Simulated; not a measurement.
# Gaps and forces of random alloy of the diamond Si-Ge line, x = 0.5 (64 atoms) up the ladder of functionals, part 4 of 4

What does exact exchange change in random alloy of the diamond Si-Ge line, x = 0.5 (64 atoms)?

Kohn-Sham DFT, PBE, PAW (set soft_2), plane waves.

The cell: 32 Ge and 32 Si. The host structure and its lattice constant were typed by rule, without a check against the phase diagram. Sampling is at Γ alone, for a cell whose shortest periodic width is 11 Å.

So far. Step 9 (Functional B3LYP): Forces differ from the reference by 21 meV/Å r.m.s., 5.4 % of their size; the pressure by +0.55 GPa and the gap by +1.1 eV. It took 5.7 min and 24 cycles; the reference's time can't be set against it, since the two runs asked for unlike analyses. Step 10 (Other settings): Forces differ from the reference by 0.52 meV/Å r.m.s., 0.13 % of their size.

## Step 12: What the reference run shows (continued)

Valence density in the ac plane at fractional y = 0.000, with atoms of Ge and Si within 0.2 Å of it. It is the smooth field of the valence electrons, not physical close to the nuclei.

Ten steps, logarithmic in the rise over the least value, from '_' (0 e/Å³) to '@' (35 e/Å³), each cell a mean:
```
%%**::..__________________......__......__________________..--**
::::....__________________............____________________....::
________________________________________________________________
____________..........______________________..........__________
__________..............__________________..::==++--....________
__________....____......__________________..==@@@@**::..________
__________......__......__________________..--##%%++::..________
__________............____________________....::::::..__________
________________________________________________________________
......______________________..........______________________....
........__________________..::==++--....__________________......
__......__________________..==%%@@##::..__________________....__
__......__________________..--##%%++::..__________________......
......____________________....::::::..____________________......
________________________________________________________________
____________..........______________________........____________
__________..::==++--....__________________..::====--....________
__________..==%%@@**::..__________________..--%%@@**::..________
__________..--##%%++::..__________________..--##%%**::..________
__________....::::....____________________....::::::....________
______________________________________________....______________
......______________________..........______________________....
++--....__________________............____________________..::==
@@##--..__________________....____......__________________..--%%
```
Columns run along a (11.2 Å), rows up along c (11.2 Å). Atoms in or near the plane, at fractional coordinates: Ge at (0.00, 0.00), Ge at (0.25, 0.25), Si at (0.00, 0.50), Si at (0.25, 0.75), Si at (0.50, 0.00), Ge at (0.75, 0.25), Ge at (0.50, 0.50), Ge at (0.75, 0.75).

Mean Löwdin charges: Ge -0.01, Si +0.06 e (they miss 0.30 % of the electrons, so they add up to more than the cell's charge). Charges this small depend on the projection, at times even in sign. The charge on Ge changes by -0.020 e for each Si neighbour that takes the place of another kind, on average.

## Step 13: Distances and neighbours

Bonds and neighbours are counted at the geometry of the runs.

Density 3.78 g/cm³, 22.12 Å³ an atom.

Pair distribution functions g(r), in bins of 0.2 Å:

| r (Å) | total | Ge-Ge | Ge-Si | Si-Si |
| --- | --- | --- | --- | --- |
| 2.30 | 0.69 | 0.58 | 0.79 | 0.58 |
| 2.50 | 5.25 | 5.90 | 4.63 | 5.90 |
| 2.70 | 0.00 | 0.00 | 0.00 | 0.00 |
| 2.90 | 0.00 | 0.00 | 0.00 | 0.00 |
| 3.10 | 0.00 | 0.00 | 0.00 | 0.00 |
| 3.30 | 0.00 | 0.00 | 0.00 | 0.00 |
| 3.50 | 0.00 | 0.00 | 0.00 | 0.00 |
| 3.70 | 0.00 | 0.00 | 0.00 | 0.00 |
| 3.90 | 5.92 | 5.60 | 6.29 | 5.55 |
| 4.10 | 0.78 | 0.81 | 0.71 | 0.89 |
| 4.30 | 0.00 | 0.00 | 0.00 | 0.00 |
| 4.50 | 0.08 | 0.05 | 0.10 | 0.05 |
| 4.70 | 4.80 | 4.62 | 4.98 | 4.62 |
| 4.90 | 0.00 | 0.00 | 0.00 | 0.00 |
| 5.10 | 0.00 | 0.00 | 0.00 | 0.00 |
| 5.30 | 0.00 | 0.00 | 0.00 | 0.00 |
| 5.50 | 0.44 | 0.32 | 0.55 | 0.35 |
| 5.70 | 1.23 | 0.94 | 1.54 | 0.90 |
| 5.90 | 0.00 | 0.00 | 0.00 | 0.00 |
| 6.10 | 2.82 | 2.93 | 2.71 | 2.94 |
| 6.30 | 0.00 | 0.00 | 0.00 | 0.00 |
| 6.50 | 0.00 | 0.00 | 0.00 | 0.00 |
| 6.70 | 0.00 | 0.00 | 0.00 | 0.00 |
| 6.90 | 4.47 | 4.28 | 4.66 | 4.28 |
| 7.10 | 0.00 | 0.00 | 0.00 | 0.00 |
| 7.30 | 2.65 | 2.50 | 2.79 | 2.51 |
| 7.50 | 0.00 | 0.00 | 0.00 | 0.00 |
| 7.70 | 0.00 | 0.00 | 0.00 | 0.00 |

Bonds by pair of elements; cutoffs follow the first minimum of g(r), held within bounds set by covalent radii, and pairs that aren't listed don't count as bonded:

| pair A-B | cutoff (Å) | bonds | mean length (Å) | spread (Å) | shortest (Å) | B about A | A about B |
| --- | --- | --- | --- | --- | --- | --- | --- |
| Ge-Ge | 2.88 | 35 | 2.43 | 0.026 | 2.38 | 2.19 | 2.19 |
| Ge-Si | 2.88 | 58 | 2.43 | 0.028 | 2.34 | 1.81 | 1.81 |
| Si-Si | 2.88 | 35 | 2.44 | 0.025 | 2.38 | 2.19 | 2.19 |

How many atoms have how many bonded neighbours:

| element | mean | 4 |
| --- | --- | --- |
| Ge | 4 | 32 |
| Si | 4 | 32 |

Rings of the network by King's shortest-path rule, up to 12 atoms, one path for each pair of neighbours; H, halogens, alkali and alkaline-earth atoms are left out, and the last column divides by all other atoms, bonded or not:

| ring size (atoms) | rings | per network atom |
| --- | --- | --- |
| 6 | 126 | 1.97 |

First main peaks of g(r), for some of the pairs, lie near 2.43 Å (Ge-Ge), 2.43 Å (Ge-Si) and 2.44 Å (Si-Si). With the cutoffs above, all Ge atoms have 4 and all Si atoms have 4 bonded neighbours. All rings counted have 6 atoms.

The surroundings of Ge50, whose charge lies farthest from its element's mean, nearest first, numbered as they follow in the input and with coordinates relative to it.

| atom | x | y | z | distance (Å) | bonds | Löwdin charge (e) | Fx | Fy | Fz (eV/Å) |
| --- | --- | --- | --- | --- | --- | --- | --- | --- | --- |
| Ge50 | 0.00 | 0.00 | 0.00 | 0.00 | 4 | 0.03 | -0.11 | -0.13 | -0.16 |
| Ge51 | -1.42 | 1.35 | 1.41 | 2.42 | 4 | 0.03 | 0.24 | 0.70 | -0.23 |
| Ge53 | 1.39 | -1.41 | 1.39 | 2.42 | 4 | -0.01 | -0.14 | -0.44 | -0.05 |
| Ge55 | 1.40 | 1.39 | -1.41 | 2.42 | 4 | -0.02 | 0.60 | 0.18 | -0.17 |
| Ge49 | -1.41 | -1.41 | -1.42 | 2.44 | 4 | 0.00 | -0.09 | 0.26 | -0.27 |
| Ge54 | 2.77 | -0.01 | 2.77 | 3.92 | 4 | 0.01 | 0.00 | 0.41 | 0.60 |
| Si40 | 2.76 | -2.79 | -0.01 | 3.93 | 4 | 0.04 | 0.71 | -0.65 | -0.30 |
| Si36 | -0.01 | -2.80 | 2.77 | 3.94 | 4 | 0.05 | -0.10 | -0.71 | 0.33 |

The column of bonds counts only the pairs Ge-Ge within 2.88 Å, Ge-Si within 2.88 Å, Si-Si within 2.88 Å; other neighbours, such as metal atoms beside each other in a compound, aren't counted, and periodic images can show an atom twice.

## Step 14: Outcome

```json
{
  "free energy per atom": "-2465.2435 eV/atom",
  "density": "3.78 g/cm³",
  "pressure": "-0.01105 GPa",
  "r.m.s. force component": "0.3855 eV/Å",
  "gap (highest filled to lowest empty level)": "0.4676 eV",
  "wall time of the 9 DFT runs": "39 min"
}
```

**Reading.** In order of size, the gap is 0.323 eV (LDA), 0.381 eV (PBEsol), 0.468 eV (PBE), 0.724 eV (r2SCAN), 1.16 eV (HSE06), 1.61 eV (B3LYP) and 1.83 eV (PBE0). Among the changes of functional, dispersion, potentials or spin set against this reference that can be judged, functional LDA moves the forces most, by 53 meV/Å r.m.s. (14 %). Left aside here: functional HSE06, support functions (23 meV/Å). The gap changes by +0.69 eV with HSE06.

The highest filled and lowest empty levels differ by 0.468 eV at Γ alone; the mesh holds the band edges only if they fold onto it, so the gap at this level can be narrower or closed, while semilocal functionals tend to narrow gaps against experiment. With the cutoffs above, all Ge atoms have 4 and all Si atoms have 4 bonded neighbours.

**Limits.** The geometry was built by rule, was displaced at random and isn't relaxed at this level: its force components are 0.39 eV/Å r.m.s.

Wall times in the study that this comes from, which may hold more runs than are used here (SCF and DOS, SiGe, 64 atoms, k-mesh 1×1×1), all on 4 threads of Arm Neoverse V1, shared host:

| level | cutoff | runs | wall time |
| --- | --- | --- | --- |
| PBE | 420 eV | 2 | 19 to 21 s each |
| HSE06 | 420 eV | 1 | 6.5 min |
| r2SCAN | 500 eV | 1 | 52 s |
| LDA | 420 eV | 1 | 18 s |
| HSE06, medium-accuracy support functions | 420 eV | 1 | 18 min |
| PBE0 | 420 eV | 1 | 6.7 min |
| PBEsol | 420 eV | 1 | 18 s |
| B3LYP | 420 eV | 1 | 5.7 min |

[Logs are printed without paths, hosts, clocks, repeated set-up lines and the standing remarks that a program may print on its own settings, such as how far it seeks lower states.]

[Hosts, paths, dates, database ids (printed as entryN), source tags and the programs' standing remarks are cut or masked in the printed files.]
